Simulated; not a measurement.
# K2WBr6 (started from the K2PtCl6 type) (Fm-3m): Hubbard U and Hund's J by constrained RPA

How strongly is the local Coulomb interaction screened in K2WBr6 (started from the K2PtCl6 type) (Fm-3m)?

Method: non-magnetic PBE, then constrained RPA, plane waves, PAW.

The structure was built from a prototype and need not be the compound's stable phase.

**1. Set-up**

It takes space group Fm-3m (No. 225, cubic). The conventional cell has a = 10.542 Å, b = 10.542 Å, c = 10.542 Å, α = 90.00°, β = 90.00°, γ = 90.00°. Nearest to K lie 12 Br at 3.73 Å. Nearest to W lie 6 Br at 2.54 Å. Br has 1 W at 2.54 Å and 4 K at 3.73 Å nearest. Farther neighbours and most contacts between anions are not listed.

Structure file:

```cif
data_structure
_symmetry_space_group_name_H-M 'P 1'
_symmetry_Int_Tables_number 1
_cell_length_a 7.4546
_cell_length_b 7.4546
_cell_length_c 7.4546
_cell_angle_alpha 60.000
_cell_angle_beta 60.000
_cell_angle_gamma 60.000
_cell_volume 292.93
loop_
_atom_site_label
_atom_site_type_symbol
_atom_site_fract_x
_atom_site_fract_y
_atom_site_fract_z
_atom_site_occupancy
K1 K 0.25000 0.25000 0.25000 1
K2 K 0.75000 0.75000 0.75000 1
W3 W 0.00000 0.00000 0.00000 1
Br4 Br 0.24082 0.24082 0.75918 1
Br5 Br 0.75918 0.75918 0.24082 1
Br6 Br 0.24082 0.75918 0.24082 1
Br7 Br 0.75918 0.24082 0.75918 1
Br8 Br 0.75918 0.24082 0.24082 1
Br9 Br 0.24082 0.75918 0.75918 1
```

The structure was relaxed with PBE. The structure type comes from a generator and need not be one that this composition takes. The structure was generated from a model, not taken from a measurement. The runs that relaxed it are not among those shown. The program's search for lower electronic states was switched off, so nothing shows that the state found is the lowest. Spin-orbit coupling is left out unless a step names it. The default PAW set here is soft_2. Its files were made with PBE.

**2. PBE bands and orbital weights**

This step: DFT, PBE, plane waves, PAW.

File input.yaml:

```yaml
crystal:
  lattice:
    - [0.0, 5.27123186, 5.27123186]
    - [5.27123186, 0.0, 5.27123186]
    - [5.27123186, 5.27123186, 0.0]
  atoms:
    - { symbol: K, position: [0.25, 0.25, 0.25] }
    - { symbol: K, position: [0.75, 0.75, 0.75] }
    - { symbol: W, position: [0.0, 0.0, 0.0] }
    - { symbol: Br, position: [0.2408207978, 0.2408207978, 0.7591792022] }
    - { symbol: Br, position: [0.7591792022, 0.7591792022, 0.2408207978] }
    - { symbol: Br, position: [0.2408207978, 0.7591792022, 0.2408207978] }
    - { symbol: Br, position: [0.7591792022, 0.2408207978, 0.7591792022] }
    - { symbol: Br, position: [0.7591792022, 0.2408207978, 0.2408207978] }
    - { symbol: Br, position: [0.2408207978, 0.7591792022, 0.7591792022] }
kpoints:
  mp_grid: { grid: [4, 4, 4] }
  band_path:
    path:
      - [[0.0, 0.0, 0.0], [0.5, 0.0, 0.5], [0.625, 0.25, 0.625]]
      - [[0.375, 0.375, 0.75], [0.0, 0.0, 0.0], [0.5, 0.5, 0.5], [0.5, 0.25, 0.75], [0.5, 0.0, 0.5]]
    npoints: 10
hamiltonian:
  xc: pbe
scf:
  occupations: { method: gaussian, width: 0.08 }
  n_extra_bands: 19
  max_iter: 150
  lower_state_search: "off"
output:
  eigenvalues: true
  forces: true
  stress: true
  fatbands: true
  write_density: true
  write_potential: true
  elf: true
  volumetric_format: npy
```

Started as:

```console
> dft run input.yaml --threads 4 --pin off --max-ram 14745MiB --backend cpu --events-out ev --progress --plain --runs-dir out
```

Numbers of over 12 decimals in the logs are rounded to 6 here.

The program printed:

```text
scf.n_extra_bands = 19 over 37 filled bands (N_el = 74.0): the run solves 56 bands
Engine: dft, aarch64-unknown-linux-gnu
Pseudopotentials: kind: paw
Pseudopotential: K, paw, valence charge 9, recommended cutoff 420 eV (normal), K.paw
Pseudopotential: W, paw, valence charge 14, recommended cutoff 420 eV (normal), W.paw
Pseudopotential: Br, paw, valence charge 7, recommended cutoff 420 eV (normal), Br.paw
Functional definition: PBE
  parameter kappa = 0.804
  parameter beta = 0.066725
  exchange = pbe_x(kappa = kappa, mu = beta*pi^2/3)
  correlation = pbe_c(beta = beta)
Crystal: 9 atoms, lattice volume = 292.932 Å³
Basis set: ecut = 420 eV, 5769 PW (Γ), exchange–correlation on 100×100×100 points (8 copies of the dense FFT grid, shifted against one another)
Bands: 56, of which v1, the nominal top of the filled ones, is band 37 counted from 1 (36 counted from 0)
Symmetry: 48 space group operations
Space group: Fm-3m (ITA 225), of the structure as read, at distance tolerance 6.6e-5 Å
k-points: 8 of 64
Non-local potential: K, projectors of the file, l = 0: 3, l = 1: 2, l = 2: 2
Non-local potential: W, projectors of the file, l = 0: 3, l = 1: 2, l = 2: 2, l = 3: 1
Non-local potential: Br, projectors of the file, l = 0: 2, l = 1: 2, l = 2: 2
PAW form: soft (Blöchl's): semilocal exchange-correlation on the pseudo side does not see the compensation charge
PAW one-centre angular grid: K, 110 points (default); XC on 64 Gauss nodes
PAW one-centre angular grid: W, 590 points (default); XC on 64 Gauss nodes
PAW one-centre angular grid: Br, 110 points (default); XC on 64 Gauss nodes
Initial density: superposition of atomic densities (neutral atoms: chi_scale 0, normalization atom), corrected by the library's trained network
Initial wavefunctions: pseudopotential atomic-orbital guess
Functional: x = pbe(κ = 0.804, μ = 0.219515), c = pbe(β = 0.066725)
SCF iter   1: F=—  HF=-30168.483818 eV  |F-HF|=—  |Δ(HF+E_count)|=         —  Δρ=4.93e-4  dr2=4.05e-4  ethr=1.77e-3  ⟨swp⟩=7.5  Hψ=2267  notcnv=0  defer=63
preconditioner: auto → LDOS  [metal: Δε(μ)=0.071 eV  Ē_g=12.710 eV  σ=0.080 eV  W_gap=0.47  n_scr=58 (ndim 8)  ℏωp=17.1 eV  f_vac=0.032  D(μ)=11.24/eV (n_scr^D=88)  β→1.0]
SCF iter   2: F=—  HF=-30168.488374 eV  |F-HF|=—  |Δ(HF+E_count)|=   4.56e-3  Δρ=3.74e-4  dr2=1.38e-3  ethr=5.47e-7  ⟨swp⟩=3.0  Hψ=1017  notcnv=0  defer=73
SCF iter   3: F=—  HF=-30168.488271 eV  |F-HF|=—  |Δ(HF+E_count)|=   1.03e-4  Δρ=2.78e-4  dr2=7.45e-4  ethr=5.47e-7  ⟨swp⟩=2.1  Hψ=517  notcnv=0  defer=73
SCF iter   4: F=—  HF=-30168.488235 eV  |F-HF|=—  |Δ(HF+E_count)|=   3.66e-5  Δρ=2.02e-4  dr2=4.74e-4  ethr=5.47e-7  ⟨swp⟩=1.8  Hψ=363  notcnv=0  defer=73
SCF iter   5: F=—  HF=-30168.488175 eV  |F-HF|=—  |Δ(HF+E_count)|=   5.98e-5  Δρ=1.27e-4  dr2=1.34e-4  ethr=5.47e-7  ⟨swp⟩=2.4  Hψ=459  notcnv=0  defer=73
SCF iter   6: F=—  HF=-30168.488145 eV  |F-HF|=—  |Δ(HF+E_count)|=   2.96e-5  Δρ=2.02e-5  dr2=3.90e-6  ethr=1.81e-7  ⟨swp⟩=2.0  Hψ=437  notcnv=0  defer=73
SCF iter   7: F=—  HF=-30168.488070 eV  |F-HF|=—  |Δ(HF+E_count)|=   7.48e-5  Δρ=6.02e-6  dr2=1.94e-7  ethr=5.27e-9  ⟨swp⟩=2.0  Hψ=510  notcnv=0  defer=73
SCF iter   8: F=-30168.488070 eV  HF=-30168.488070 eV  |F-HF|=2.26e-9  |Δ(HF+E_count)|=   1.19e-8  Δρ=9.59e-7  dr2=3.70e-9  ethr=1.35e-10  ⟨swp⟩=19.9  Hψ=3914  notcnv=0
SCF 1 converged in 8 iterations: F = -30168.488070 eV  dr2 = 3.70e-9
  greatest PAW one-centre occupation: 0.999 electrons in one spin orbital (limit 2), on the W atom at site 2 (counted from 0), in its partial waves of l = 0
NSCF: frozen V_eff on 62 k-points
SCF converged after 8 iterations
Free energy (F): -30168.488070 eV
Harris-Foulkes:  -30168.488070 eV  (|F-HF|=2.26e-9)
Internal energy: -30168.452061 eV  (E = F + TS)
E sigma→0 (E₀):  -30168.470066 eV
Entropy (-TS):   -0.036009 eV (-4.001 meV/atom)
Fermi energy:    4.672584 eV
--- Per-component energies (eV) ---
  E_band       = -650.597039
  E_kinetic    = 1753.897200
  E_local      = -4470.183090  (includes V_loc(G=0)·N_el)
  E_nonlocal   = 448.450798
  E_hartree    = 1527.645090
  E_xc         = -2120.856590
  E_vxc        = -1185.445723  (∫ρ·V_xc dr)
  E_paw        = -23606.330932  (= ΣΔE_a)
  E_vpaw       = -252.608114  (= ΣTr[D̂ρ^β])
  E_aug_tail   = -0.000052  (compensation charges beyond the density's cutoff)
  E_ewald      = -3701.074485
  E_smearing   = -0.036009  (= −TS)
  E_closure    = -0.000000  (closes the sum)
  Σ components = -30168.488070   (vs F -30168.488070, Δ=0.00e0)
--- Forces (eV/Å), atoms counted from 1 ---
  atom   1  K      0.00000000    -0.00000000    -0.00000000
  atom   2  K      0.00000000    -0.00000000     0.00000000
  atom   3  W     -0.00000000    -0.00000000     0.00000000
  atom   4  Br    -0.00000000     0.00000000     0.00129126
  atom   5  Br    -0.00000000    -0.00000000    -0.00129126
  atom   6  Br     0.00000000     0.00129126     0.00000000
  atom   7  Br    -0.00000000    -0.00129126     0.00000000
  atom   8  Br     0.00129126    -0.00000000     0.00000000
  atom   9  Br    -0.00129126     0.00000000    -0.00000000
  max |Σ_I F_I| component: 1.19e-17 eV/Å
--- Stress (GPa, compression-positive) ---
        0.031689       0.000000      -0.000000
        0.000000       0.031689      -0.000000
       -0.000000      -0.000000       0.031689
  P = ⅓ Tr σ = 0.0317 GPa (0.317 kbar)
--- Band table (eV; the first three rows and the last of 8) ---
  k-point 0: bands = [... 33 lower, 2.7291, 2.7291, 2.7291, 4.4818, 4.4818, 4.4818, 7.1006, 7.8102, ... 15 higher]
  k-point 1: bands = [... 33 lower, 2.5119, 2.5119, 2.6028, 4.5634, 4.6364, 4.6364, 7.5833, 7.5833, ... 15 higher]
  k-point 2: bands = [... 33 lower, 2.3367, 2.3367, 2.4099, 4.6066, 4.7583, 4.7583, 7.4268, 7.4268, ... 15 higher]
  k-point 7: bands = [... 33 lower, 1.9805, 2.3709, 2.3709, 4.7569, 4.7569, 5.0395, 6.8832, 7.5135, ... 15 higher]
```

Run time: 16 s. Hardware: 4 threads of Arm Neoverse V1, shared host; peak memory 0.95 GiB; 62 s of CPU time.

Numbers from this step:

* pressure: 0.03169 GPa

The electronic bands at the labelled points (eV, zero at the Fermi level):

```tsv
point	band 34	band 35	band 36	band 37	band 38	band 39	band 40	band 41
Γ	-1.94	-1.94	-1.94	-0.19	-0.19	-0.19	2.43	3.14
halfway	-2.32	-2.32	-1.95	-0.21	0.11	0.11	2.44	3.13
X	-2.48	-2.48	-1.96	-0.22	0.37	0.37	1.91	3.13
halfway	-2.60	-2.47	-2.01	-0.18	0.34	0.35	1.98	3.07
U	-2.57	-2.44	-2.13	-0.08	0.27	0.30	2.16	2.93
jump to K	-2.57	-2.44	-2.13	-0.08	0.27	0.30	2.16	2.93
halfway	-2.27	-2.23	-2.11	-0.04	0.01	0.02	2.77	2.84
Γ	-1.94	-1.94	-1.94	-0.19	-0.19	-0.19	2.43	3.14
halfway	-2.16	-2.16	-2.07	-0.11	-0.04	-0.04	2.91	2.91
L	-2.34	-2.34	-2.26	-0.07	0.09	0.09	2.75	2.75
halfway	-2.44	-2.34	-2.29	0.03	0.08	0.23	2.45	2.80
W	-2.69	-2.30	-2.30	0.08	0.08	0.37	2.21	2.84
halfway	-2.60	-2.57	-2.05	-0.13	0.29	0.37	2.04	3.01
X	-2.48	-2.48	-1.96	-0.22	0.37	0.37	1.91	3.13
```

Of the projections kept (W 5d, Br 4p), the largest for each band there; the rest of the weight can lie on other orbitals:

```tsv
point	band 34	band 35	band 36	band 37	band 38	band 39	band 40	band 41
Γ	Br 4p 1.00	Br 4p 1.00	Br 4p 1.00	W 5d 0.75	W 5d 0.75	W 5d 0.75	-	W 5d 0.52
X	Br 4p 0.99	Br 4p 0.99	Br 4p 1.00	W 5d 0.77	W 5d 0.70	W 5d 0.70	W 5d 0.56	W 5d 0.53
U	Br 4p 0.99	Br 4p 0.99	Br 4p 0.99	W 5d 0.74	W 5d 0.70	W 5d 0.70	W 5d 0.54	W 5d 0.53
K	Br 4p 0.99	Br 4p 0.99	Br 4p 0.99	W 5d 0.74	W 5d 0.70	W 5d 0.70	W 5d 0.54	W 5d 0.53
Γ	Br 4p 1.00	Br 4p 1.00	Br 4p 1.00	W 5d 0.75	W 5d 0.75	W 5d 0.75	-	W 5d 0.52
L	Br 4p 0.99	Br 4p 0.99	Br 4p 1.00	W 5d 0.73	W 5d 0.72	W 5d 0.72	W 5d 0.54	W 5d 0.54
```

ELF in the ac plane of the conventional cell at fractional y = 0.000, with atoms of W and Br within 0.2 Å of it. It is the smooth field of the valence electrons, not physical close to the nuclei.

Values, 13 rows by 16 columns, each cell a mean:
```
0.53 0.31 0.67 0.55 0.62 0.75 0.18 0.01 0.01 0.09 0.64 0.71 0.49 0.75 0.31 0.52
0.50 0.33 0.25 0.59 0.67 0.28 0.14 0.42 0.46 0.22 0.19 0.61 0.65 0.31 0.26 0.48
0.45 0.77 0.30 0.06 0.06 0.18 0.72 0.73 0.64 0.79 0.31 0.06 0.06 0.17 0.71 0.58
0.45 0.85 0.41 0.03 0.02 0.25 0.78 0.44 0.28 0.82 0.40 0.03 0.02 0.26 0.80 0.58
0.66 0.41 0.12 0.40 0.45 0.18 0.37 0.65 0.66 0.47 0.16 0.38 0.46 0.16 0.30 0.63
0.06 0.06 0.53 0.81 0.70 0.68 0.26 0.43 0.46 0.25 0.58 0.73 0.77 0.67 0.13 0.05
0.00 0.13 0.71 0.52 0.15 0.75 0.35 0.55 0.47 0.37 0.73 0.28 0.34 0.79 0.26 0.01
0.14 0.07 0.43 0.81 0.79 0.60 0.23 0.38 0.41 0.23 0.49 0.76 0.83 0.58 0.09 0.12
0.75 0.55 0.14 0.26 0.30 0.12 0.47 0.71 0.70 0.58 0.16 0.25 0.31 0.11 0.43 0.74
0.31 0.85 0.45 0.03 0.02 0.28 0.82 0.41 0.22 0.84 0.45 0.03 0.02 0.29 0.82 0.49
0.60 0.72 0.22 0.10 0.14 0.14 0.62 0.77 0.75 0.72 0.22 0.11 0.13 0.14 0.62 0.66
0.42 0.26 0.33 0.71 0.77 0.41 0.10 0.28 0.32 0.12 0.27 0.73 0.75 0.43 0.23 0.39
0.51 0.34 0.71 0.43 0.47 0.78 0.23 0.01 0.01 0.11 0.69 0.63 0.32 0.75 0.33 0.56
```
Columns run along a (10.5 Å), rows up along c (10.5 Å), edges of the conventional cell, whose origin can differ from the input's. Atoms in or near the plane, at fractional coordinates: W at (0.00, 0.00), W at (0.50, 0.50), Br at (0.00, 0.24), Br at (0.50, 0.74), Br at (0.50, 0.26), Br at (0.00, 0.76), Br at (0.24, 0.00), Br at (0.74, 0.50), Br at (0.76, 0.00), Br at (0.26, 0.50).

Electrostatic potential energy in the ac plane of the conventional cell at fractional y = 0.000, with atoms of W and Br within 0.2 Å of it. With pseudopotentials it is smooth inside the atoms' cores, unlike the true potential.

Ten even steps from '_' (-72 eV) to '@' (9 eV), each cell a mean:
```
__::++%%%%++..__..++@@@@@@@@@@@@@@@@@@@@##::____::##%%##--..
==++%%@@@@%%**++**%%@@@@@@@@@@@@@@@@@@@@@@##++++##@@@@%%**++
%%%%@@@@@@@@@@@@@@@@@@@@@@@@@@@@@@@@@@@@@@@@@@@@@@@@@@@@%%%%
##%%@@@@@@@@@@@@@@@@@@@@@@@@@@@@@@@@@@@@@@@@@@@@@@@@@@@@%%##
..--##@@@@@@@@@@@@@@@@@@@@##==--**%%@@@@@@@@@@@@@@@@@@%%++::
____**@@@@@@@@@@@@@@@@@@%%--____..**@@@@@@@@@@@@@@@@@@%%::__
__::##@@@@@@@@@@@@@@@@@@%%--____..**@@@@@@@@@@@@@@@@@@%%==..
**##@@@@@@@@@@@@@@@@@@@@@@##==--++%%@@@@@@@@@@@@@@@@@@@@%%**
@@@@@@@@@@@@@@@@@@@@@@@@@@@@%%%%%%@@@@@@@@@@@@@@@@@@@@@@@@@@
@@@@@@@@@@@@@@%%%%@@@@@@@@%%####%%%%@@@@@@%%%%%%@@@@@@@@@@@@
@@@@@@@@@@%%++::::++%%@@%%++--::==##%%@@##--::==##@@@@@@@@@@
@@@@@@@@@@##::____..##%%##--____..++%%%%==______==%%@@@@@@@@
@@@@@@@@@@##::____::##%%##--..__::++%%%%++..__..++@@@@@@@@@@
@@@@@@@@@@@@##++++##@@@@%%**++==++%%@@@@%%**++**%%@@@@@@@@@@
@@@@@@@@@@@@@@@@@@@@@@@@@@%%%%%%%%@@@@@@@@@@@@@@@@@@@@@@@@@@
@@@@@@@@@@@@@@@@@@@@@@@@@@%%####%%@@@@@@@@@@@@@@@@@@@@@@@@@@
--**%%@@@@@@@@@@@@@@@@@@%%++::..--##@@@@@@@@@@@@@@@@@@@@##==
__..**@@@@@@@@@@@@@@@@@@%%::______**@@@@@@@@@@@@@@@@@@%%--__
__..**@@@@@@@@@@@@@@@@@@%%==..__::##@@@@@@@@@@@@@@@@@@%%--__
--++%%@@@@@@@@@@@@@@@@@@@@%%****##@@@@@@@@@@@@@@@@@@@@@@##==
%%%%@@@@@@@@@@@@@@@@@@@@@@@@@@@@@@@@@@@@@@@@@@@@@@@@@@@@@@%%
##%%%%@@@@@@%%%%%%@@@@@@@@@@@@@@@@@@@@@@@@@@%%%%@@@@@@@@%%##
::==##%%@@##--::==##@@@@@@@@@@@@@@@@@@@@%%++::::++%%@@%%++--
__..++%%%%==______==%%@@@@@@@@@@@@@@@@@@##::____..##%%##--__
```
Columns run along a (10.5 Å; values clipped at the 3rd and 97th percentile), rows up along c (10.5 Å), edges of the conventional cell, whose origin can differ from the input's. Atoms in or near the plane, at fractional coordinates: W at (0.00, 0.00), W at (0.50, 0.50), Br at (0.00, 0.24), Br at (0.50, 0.74), Br at (0.50, 0.26), Br at (0.00, 0.76), Br at (0.24, 0.00), Br at (0.74, 0.50), Br at (0.76, 0.00), Br at (0.26, 0.50).

(Part 1 of 2 ends here.)

[Paths, hosts, dates, memory and timing lines, banners, echoed tables and standing remarks are left out of the program output.]

[Logs are printed without paths, hosts, clocks, repeated set-up lines and the standing remarks that a program may print on its own settings, such as how far it seeks lower states.]

[Runs of the session that timed out or met a known fault of the program may be left out.]

[Hosts, paths, dates, database ids (printed as entryN), source tags and the programs' standing remarks are cut or masked in the printed files.]
